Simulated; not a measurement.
# Li on Cu(111): change of the work function, part 2 of 4

How does Li on the fcc site change the work function of Cu(111) as the layer fills?

Plane-wave DFT, PBE, built-in PAW.

So far, work function, upper face (eV): step 2 (the clean slab) 4.79.

### Step 3. The covered slab, k-mesh 4×4×1, coverage 0.111 ML

System of this step: Li/Cu(111). The cell holds 37 atoms: 36 Cu and 1 Li. Its edges and angles: a = 7.658 Å, b = 7.658 Å, c = 26.489 Å, α = 90.0°, β = 90.0°, γ = 60.0°. Vacuum lies along c.

The clean slab as it ended is repeated in the plane and the adsorbate is set on one face; the cell's size fixes the coverage, and the k-mesh shrinks with it to keep the sampling density about even. Adsorbate and upper layers relax, since the dipole depends on the height.

File input.yaml:

```yaml
crystal:
  lattice:
    - [7.6579664403, 1.0e-10, 0.0]
    - [3.8289832201, 6.6319934787, 0.0]
    - [0.0, 0.0, 26.4886970061]
  atoms:
    - { symbol: Cu, position: [0.0, 0.0, 0.3397675619] }
    - { symbol: Cu, position: [0.1111111111, 0.1111111111, 0.4184514803] }
    - { symbol: Cu, position: [0.2222222222, 0.2222222222, 0.4971353986] }
    - { symbol: Cu, position: [0.0, 0.0, 0.5758193169] }
    - { symbol: Cu, position: [0.0, 0.3333333333, 0.3397675619] }
    - { symbol: Cu, position: [0.1111111111, 0.4444444444, 0.4184514803] }
    - { symbol: Cu, position: [0.2222222222, 0.5555555556, 0.4971353986] }
    - { symbol: Cu, position: [0.0, 0.3333333333, 0.5758193169] }
    - { symbol: Cu, position: [0.0, 0.6666666667, 0.3397675619] }
    - { symbol: Cu, position: [0.1111111111, 0.7777777778, 0.4184514803] }
    - { symbol: Cu, position: [0.2222222222, 0.8888888889, 0.4971353986] }
    - { symbol: Cu, position: [0.0, 0.6666666667, 0.5758193169] }
    - { symbol: Cu, position: [0.3333333333, 0.0, 0.3397675619] }
    - { symbol: Cu, position: [0.4444444444, 0.1111111111, 0.4184514803] }
    - { symbol: Cu, position: [0.5555555556, 0.2222222222, 0.4971353986] }
    - { symbol: Cu, position: [0.3333333333, 0.0, 0.5758193169] }
    - { symbol: Cu, position: [0.3333333333, 0.3333333333, 0.3397675619] }
    - { symbol: Cu, position: [0.4444444444, 0.4444444444, 0.4184514803] }
    - { symbol: Cu, position: [0.5555555556, 0.5555555556, 0.4971353986] }
    - { symbol: Cu, position: [0.3333333333, 0.3333333333, 0.5758193169] }
    - { symbol: Cu, position: [0.3333333333, 0.6666666667, 0.3397675619] }
    - { symbol: Cu, position: [0.4444444444, 0.7777777778, 0.4184514803] }
    - { symbol: Cu, position: [0.5555555556, 0.8888888889, 0.4971353986] }
    - { symbol: Cu, position: [0.3333333333, 0.6666666667, 0.5758193169] }
    - { symbol: Cu, position: [0.6666666667, 0.0, 0.3397675619] }
    - { symbol: Cu, position: [0.7777777778, 0.1111111111, 0.4184514803] }
    - { symbol: Cu, position: [0.8888888889, 0.2222222222, 0.4971353986] }
    - { symbol: Cu, position: [0.6666666667, 0.0, 0.5758193169] }
    - { symbol: Cu, position: [0.6666666667, 0.3333333333, 0.3397675619] }
    - { symbol: Cu, position: [0.7777777778, 0.4444444444, 0.4184514803] }
    - { symbol: Cu, position: [0.8888888889, 0.5555555556, 0.4971353986] }
    - { symbol: Cu, position: [0.6666666667, 0.3333333333, 0.5758193169] }
    - { symbol: Cu, position: [0.6666666667, 0.6666666667, 0.3397675619] }
    - { symbol: Cu, position: [0.7777777778, 0.7777777778, 0.4184514803] }
    - { symbol: Cu, position: [0.8888888889, 0.8888888889, 0.4971353986] }
    - { symbol: Cu, position: [0.6666666667, 0.6666666667, 0.5758193169] }
    - { symbol: Li, position: [0.1111111111, 0.1111111111, 0.6602324381] }
kpoints:
  mp_grid: { grid: [4, 4, 1] }
hamiltonian:
  xc: pbe
scf:
  occupations: { method: fermi_dirac, width: 0.1 }
  convergence: { dr2_threshold: 1.0e-08 }
efield:
  axis: 3
  dipole_correction: true
  ramp_position: 0.97
  ramp_width: 0.06
relax:
  f_tol: 0.02
  max_steps: 60
  constraints:
    - { sites: [0, 1, 4, 5, 8, 9, 12, 13, 16, 17, 20, 21, 24, 25, 28, 29, 32, 33] }
output:
  write_potential: true
  write_density: true
  volumetric_format: npy
```

Launch:

```bash
$ dft run input.yaml --threads 4 --pin off --max-ram 16384MiB --backend cpu --events-out ev --progress --plain --runs-dir out
```

Numbers of over 12 decimals in the logs are rounded to 6 here.

The program printed:

```text
[...]
Crystal: 37 atoms, lattice volume = 1345.297 Å³
Basis set: ecut = 420 eV, 26219 PW (Γ), exchange–correlation on 108×108×360 points (8 copies of the dense FFT grid, shifted against one another)
Bands: 413, of which v1, the nominal top of the filled ones, is band 344 counted from 1 (343 counted from 0)
Symmetry: 6 space group operations
[...]
k-points: 4 of 16 (time reversal used)
[...]
SCF iter   1: F=—  HF=-238703.345123 eV  |F-HF|=—  |Δ(HF+E_count)|=         —  Δρ=2.41e-3  dr2=1.02e0  ethr=1.77e-3  p=0.590 e·Å  D=7.94e-2 V/Å  ΔV_dip=-2.10 eV  dr2_dipole=3.59e-1  V_vac-E_F(+/−)=2.65/4.75 eV  ⟨swp⟩=6.5  Hψ=6633  notcnv=0  defer=157
[...]
SCF iter  12: F=-238703.345719 eV  HF=-238703.345719 eV  |F-HF|=9.58e-8  |Δ(HF+E_count)|=   6.37e-9  Δρ=5.96e-7  dr2=4.35e-9  ethr=1.46e-12  p=0.579 e·Å  D=7.79e-2 V/Å  ΔV_dip=-2.06 eV  dr2_dipole=6.31e-10  V_vac-E_F(+/−)=2.70/4.76 eV  ⟨swp⟩=7.2  Hψ=11193  notcnv=0
SCF 1 converged in 12 iterations: F = -238703.345719 eV  dr2 = 4.35e-9
[...]
relax step   1: F+E_penalty+E_count = -238703.34571883 eV  Δ(F+E_penalty+E_count) = +0.000e0 eV  max|allowed force component| = 4.320e-1 eV/Å  Δτ_max = 0.0000 Å  (12 SCF iters, accepted)
[...]
iter 1 solved again at ethr=8.89e-6 eV; its pass at ethr=3.10e-3 eV (dr2=6.11e-2 eV) is discarded
[...]
SCF iter  12: F=-238703.384356 eV  HF=-238703.384356 eV  |F-HF|=4.34e-9  |Δ(HF+E_count)|=   1.29e-8  Δρ=3.51e-7  dr2=1.81e-9  ethr=1.46e-12  p=0.499 e·Å  D=6.72e-2 V/Å  ΔV_dip=-1.78 eV  dr2_dipole=1.75e-10  V_vac-E_F(+/−)=2.97/4.75 eV  ⟨swp⟩=8.2  Hψ=10012  notcnv=0
SCF 2 converged in 12 iterations: F = -238703.384356 eV  dr2 = 1.81e-9
[...]
relax step   2: F+E_penalty+E_count = -238703.38435596 eV  Δ(F+E_penalty+E_count) = -3.864e-2 eV  max|allowed force component| = 1.015e-1 eV/Å  Δτ_max = 0.1950 Å  (12 SCF iters, accepted)
SCF iter   1: F=—  HF=-238703.389907 eV  |F-HF|=—  |Δ(HF+E_count)|=         —  Δρ=4.85e-4  dr2=2.67e-3  ethr=1.96e-6  p=0.499 e·Å  D=6.72e-2 V/Å  ΔV_dip=-1.78 eV  dr2_dipole=4.34e-4  V_vac-E_F(+/−)=2.97/4.75 eV  ⟨swp⟩=4.5  Hψ=4007  notcnv=0  defer=185
[...]
SCF iter   9: F=-238703.388968 eV  HF=-238703.388968 eV  |F-HF|=2.79e-8  |Δ(HF+E_count)|=   8.24e-9  Δρ=8.29e-7  dr2=7.25e-9  ethr=1.46e-12  p=0.507 e·Å  D=6.81e-2 V/Å  ΔV_dip=-1.80 eV  dr2_dipole=6.34e-12  V_vac-E_F(+/−)=2.95/4.75 eV  ⟨swp⟩=7.2  Hψ=11329  notcnv=0
SCF 3 converged in 9 iterations: F = -238703.388968 eV  dr2 = 7.25e-9
relax step   3: F+E_penalty+E_count = -238703.38896755 eV  Δ(F+E_penalty+E_count) = -4.612e-3 eV  max|allowed force component| = 3.998e-2 eV/Å  Δτ_max = 0.0139 Å  (9 SCF iters, accepted)
SCF iter   1: F=—  HF=-238703.393802 eV  |F-HF|=—  |Δ(HF+E_count)|=         —  Δρ=8.33e-4  dr2=4.74e-3  ethr=8.54e-6  p=0.507 e·Å  D=6.81e-2 V/Å  ΔV_dip=-1.80 eV  dr2_dipole=3.39e-5  V_vac-E_F(+/−)=2.95/4.75 eV  ⟨swp⟩=4.0  Hψ=3015  notcnv=0  defer=185
[...]
SCF iter  10: F=-238703.391356 eV  HF=-238703.391356 eV  |F-HF|=3.04e-8  |Δ(HF+E_count)|=   3.10e-8  Δρ=3.80e-7  dr2=1.16e-9  ethr=1.46e-12  p=0.506 e·Å  D=6.80e-2 V/Å  ΔV_dip=-1.80 eV  dr2_dipole=2.33e-13  V_vac-E_F(+/−)=2.95/4.75 eV  ⟨swp⟩=8.5  Hψ=10523  notcnv=0
SCF 4 converged in 10 iterations: F = -238703.391356 eV  dr2 = 1.16e-9
relax step   4: F+E_penalty+E_count = -238703.39135566 eV  Δ(F+E_penalty+E_count) = -2.388e-3 eV  max|allowed force component| = 6.608e-3 eV/Å  Δτ_max = 0.0144 Å  (10 SCF iters, accepted)
NSCF: frozen V_eff on 4 k-points
[...]
SCF converged after 10 iterations
Free energy (F): -238703.391356 eV
[...]
Internal energy: -238703.021093 eV  (E = F + TS)
E sigma→0 (E₀):  -238703.206224 eV
Entropy (-TS):   -0.370263 eV (-10.007 meV/atom)
Fermi energy:    2.785518 eV
Dipole field:    D = 0.068035 V/Å  (p = 0.505812 e·Å, saw-weighted, corrected)
Work function:   Φ+ = 2.9501 eV   Φ− = 4.7523 eV
[...]
--- Forces (eV/Å), atoms counted from 1 ---
  atom   1  Cu     0.00191495     0.00110560     0.01835467
  atom   2  Cu    -0.00000000     0.00000000    -0.05538135
  atom   3  Cu     0.00121026     0.00069874    -0.00124072
  atom   4  Cu    -0.00572270    -0.00330400    -0.00205390
  atom   5  Cu     0.00000000    -0.00221119     0.01835467
  atom   6  Cu     0.01450728     0.02340566    -0.01612659
  atom   7  Cu     0.00049324    -0.00028477     0.00244896
  atom   8  Cu    -0.00000000     0.00660800    -0.00205390
  atom   9  Cu    -0.00196866     0.00113661     0.01204849
  atom  10  Cu    -0.01301626    -0.02426650    -0.01612659
  atom  11  Cu     0.00000000    -0.00139749    -0.00124072
  atom  12  Cu    -0.00050547     0.00029183     0.00004414
  atom  13  Cu    -0.00191495     0.00110560     0.01835467
  atom  14  Cu     0.02752353     0.00086084    -0.01612659
  atom  15  Cu    -0.00000000     0.00056955     0.00244896
  atom  16  Cu     0.00572270    -0.00330400    -0.00205390
  atom  17  Cu    -0.00147704    -0.00085277     0.02267535
  atom  18  Cu    -0.00000000     0.00000000     0.03516819
  atom  19  Cu    -0.00049324    -0.00028477     0.00244896
  atom  20  Cu    -0.00120073    -0.00069324     0.00079774
  atom  21  Cu    -0.00000000     0.00170553     0.02267535
  atom  22  Cu     0.01301626    -0.02426650    -0.01612659
  atom  23  Cu     0.00060378    -0.00034859    -0.00033515
  atom  24  Cu    -0.00000000     0.00138648     0.00079774
  atom  25  Cu     0.00000000    -0.00227321     0.01204849
  atom  26  Cu    -0.02752353     0.00086084    -0.01612659
  atom  27  Cu    -0.00121026     0.00069874    -0.00124072
  atom  28  Cu     0.00000000    -0.00058367     0.00004414
  atom  29  Cu     0.00147704    -0.00085277     0.02267535
  atom  30  Cu    -0.01450728     0.02340566    -0.01612659
  atom  31  Cu    -0.00000000     0.00069719    -0.00033515
  atom  32  Cu     0.00120073    -0.00069324     0.00079774
  atom  33  Cu     0.00196866     0.00113661     0.01204849
  atom  34  Cu    -0.00000000    -0.00000000    -0.03700313
  atom  35  Cu    -0.00060378    -0.00034859    -0.00033515
  atom  36  Cu     0.00050547     0.00029183     0.00004414
  atom  37  Li     0.00000000     0.00000000    -0.00425709
  max |Σ_I F_I| component: 1.42e-5 eV/Å
--- Band table (eV) ---
  k-point 0: bands = [... 340 lower, 1.2617, 2.1752, 2.2410, 2.2410, 2.3380, 2.3380, 2.3482, 2.3644, ... 65 higher]
  k-point 1: bands = [... 340 lower, 1.8320, 2.0506, 2.0691, 2.0994, 2.8369, 3.0907, 3.0967, 3.3901, ... 65 higher]
  k-point 2: bands = [... 340 lower, 2.6214, 2.6221, 2.6250, 2.6259, 3.1867, 3.1898, 3.1938, 3.2109, ... 65 higher]
  k-point 3: bands = [... 340 lower, 2.5746, 2.6402, 2.9892, 3.0023, 3.0587, 3.1580, 3.2226, 3.2256, ... 65 higher]
--- Relaxed structure (4 steps of the walk, 4 accepted, 0 SCFs on fresh bases) ---
  F+E_penalty+E_count = -238703.39135566 eV   max|allowed force component| = 6.608e-3 eV/Å
  atoms:
    - { symbol: Cu, position: [1.1111113280699718e-11, 1.111111328069972e-11, 0.3397675619] }
    - { symbol: Cu, position: [0.111111, 0.111111, 0.4184514803] }
    - { symbol: Cu, position: [0.222511, 0.222511, 0.496409] }
    - { symbol: Cu, position: [-0.00032896, -0.00032896, 0.574703] }
    - { symbol: Cu, position: [1.1111139786024182e-11, 0.333333, 0.3397675619] }
    - { symbol: Cu, position: [0.111111, 0.444444, 0.4184514803] }
    - { symbol: Cu, position: [0.222469, 0.555432, 0.497496] }
    - { symbol: Cu, position: [-0.00032896, 0.333991, 0.574703] }
    - { symbol: Cu, position: [-2.2222224060897133e-11, 0.666667, 0.3397675619] }
    - { symbol: Cu, position: [0.111111, 0.777778, 0.4184514803] }
    - { symbol: Cu, position: [0.222511, 0.888312, 0.496409] }
    - { symbol: Cu, position: [-0.000138249, 0.666736, 0.576031] }
    - { symbol: Cu, position: [0.333333, 1.1111113280699718e-11, 0.3397675619] }
    - { symbol: Cu, position: [0.444444, 0.111111, 0.4184514803] }
    - { symbol: Cu, position: [0.555432, 0.222469, 0.497496] }
    - { symbol: Cu, position: [0.333991, -0.00032896, 0.574703] }
    - { symbol: Cu, position: [0.333333, 0.333333, 0.3397675619] }
    - { symbol: Cu, position: [0.444444, 0.444444, 0.4184514803] }
    - { symbol: Cu, position: [0.555432, 0.555432, 0.497496] }
    - { symbol: Cu, position: [0.332630, 0.332630, 0.576628] }
    - { symbol: Cu, position: [0.333333, 0.666667, 0.3397675619] }
    - { symbol: Cu, position: [0.444444, 0.777778, 0.4184514803] }
    - { symbol: Cu, position: [0.556062, 0.888636, 0.496845] }
    - { symbol: Cu, position: [0.332630, 0.668074, 0.576628] }
    - { symbol: Cu, position: [0.666667, -2.2222204306928896e-11, 0.3397675619] }
    - { symbol: Cu, position: [0.777778, 0.111111, 0.4184514803] }
    - { symbol: Cu, position: [0.888312, 0.222511, 0.496409] }
    - { symbol: Cu, position: [0.666736, -0.000138249, 0.576031] }
    - { symbol: Cu, position: [0.666667, 0.333333, 0.3397675619] }
    - { symbol: Cu, position: [0.777778, 0.444444, 0.4184514803] }
    - { symbol: Cu, position: [0.888636, 0.556062, 0.496845] }
    - { symbol: Cu, position: [0.668074, 0.332630, 0.576628] }
    - { symbol: Cu, position: [0.666667, 0.666667, 0.3397675619] }
    - { symbol: Cu, position: [0.777778, 0.777778, 0.4184514803] }
    - { symbol: Cu, position: [0.888636, 0.888636, 0.496845] }
    - { symbol: Cu, position: [0.666736, 0.666736, 0.576031] }
    - { symbol: Li, position: [0.111111, 0.111111, 0.653179] }
```

Run time: 9.1 min. Hardware: 4 threads of Arm Neoverse V2, shared host; peak memory 9.6 GiB; 27 min of CPU time.

The steps of the relaxation:

```csv
step,energy less that of the first step (eV),largest force component (eV/Å)
1,0.0000,0.4320
2,-0.0386,0.1015
3,-0.0432,0.0400
4,-0.0456,0.0066
```

Forces are held to the 6 operations that the run works with; a distortion that breaks them can't arise in this run.

The atoms that moved most (Å):

```csv
atom,dx,dy,dz,length
Li37,0.000,0.000,-0.187,0.187
Cu4,-0.004,-0.002,-0.030,0.030
Cu8,0.000,0.004,-0.030,0.030
Cu16,0.004,-0.002,-0.030,0.030
Cu20,-0.008,-0.005,0.021,0.023
Cu32,0.008,-0.005,0.021,0.023
Cu24,0.000,0.009,0.021,0.023
Cu27,-0.003,0.002,-0.019,0.020
```

Final coordinates:

```xyz
37
Lattice="7.6580 0.0000 0.0000 3.8290 6.6320 0.0000 0.0000 0.0000 26.4887" Properties=species:S:1:pos:R:3
Cu    0.0000    0.0000    9.0000
Cu    1.2763    0.7369   11.0842
Cu    2.5560    1.4757   13.1492
Cu   -0.0038   -0.0022   15.2231
Cu    1.2763    2.2107    9.0000
Cu    2.5527    2.9476   11.0842
Cu    3.8304    3.6836   13.1780
Cu    1.2763    2.2150   15.2231
Cu    2.5527    4.4213    9.0000
Cu    3.8290    5.1582   11.0842
Cu    5.1053    5.8913   13.1492
Cu    2.5519    4.4218   15.2583
Cu    2.5527    0.0000    9.0000
Cu    3.8290    0.7369   11.0842
Cu    5.1053    1.4754   13.1780
Cu    2.5564   -0.0022   15.2231
Cu    3.8290    2.2107    9.0000
Cu    5.1053    2.9476   11.0842
Cu    6.3802    3.6836   13.1780
Cu    3.8209    2.2060   15.2741
Cu    5.1053    4.4213    9.0000
Cu    6.3816    5.1582   11.0842
Cu    7.6609    5.8934   13.1608
Cu    5.1053    4.4307   15.2741
Cu    5.1053    0.0000    9.0000
Cu    6.3816    0.7369   11.0842
Cu    7.6547    1.4757   13.1492
Cu    5.1053   -0.0009   15.2583
Cu    6.3816    2.2107    9.0000
Cu    7.6580    2.9476   11.0842
Cu    8.9343    3.6878   13.1608
Cu    6.3897    2.2060   15.2741
Cu    7.6580    4.4213    9.0000
Cu    8.9343    5.1582   11.0842
Cu   10.2077    5.8934   13.1608
Cu    7.6588    4.4218   15.2583
Li    1.2763    0.7369   17.3019
```

Numbers from this step:

```
energy at zero smearing        : -238703.2062 eV
work function, upper face      : 2.950 eV
work function, lower face      : 4.752 eV
dipole along the normal        : 0.5058 e·Å
step between the vacuum levels : -1.802 eV
```

Running mean over 2.084 Å of the planar mean; the ramp of the sawtooth is left out. The electron's electrostatic potential energy less the Fermi level by z:

z (Å), electron's electrostatic potential energy less the Fermi level (eV) and a bar from the least value:
```
        4       4.75 ##############################
        5       4.75 ##############################
        6       4.70 ##############################
        7       4.06 ############################
        8      -2.79 #############
        9      -8.58 #
       10      -8.81 
       11      -8.85 
       12      -8.88 
       13      -8.85 
       14      -8.77 
       15      -8.71 
       16      -5.57 #######
       17       2.07 ########################
       18       2.71 ##########################
       19       2.91 ##########################
       20       2.94 ##########################
       21       2.95 ##########################
       22       2.95 ##########################
       23       2.95 ##########################
```

The relaxation took 4 steps and lowered the energy by 0.046 eV; the largest force on the free atoms ends at 0.0066 eV/Å.

The covered face has 2.95 eV, -1.84 eV against the clean one; the bare back face has moved by -0.03 eV, a measure of how thin the slab is.

(Continued in part 3 of 4.)

[Logs are printed without paths, hosts, clocks, repeated set-up lines and the standing remarks that a program may print on its own settings, such as how far it seeks lower states.]

[Hosts, paths, dates, database ids (printed as entryN), source tags and the programs' standing remarks are cut or masked in the printed files.]

[Maps of the electrostatic potential energy from the program leave out the sawtooth potential of an applied field or a dipole correction, so their vacuum need not be flat; planar profiles and work functions include it.]
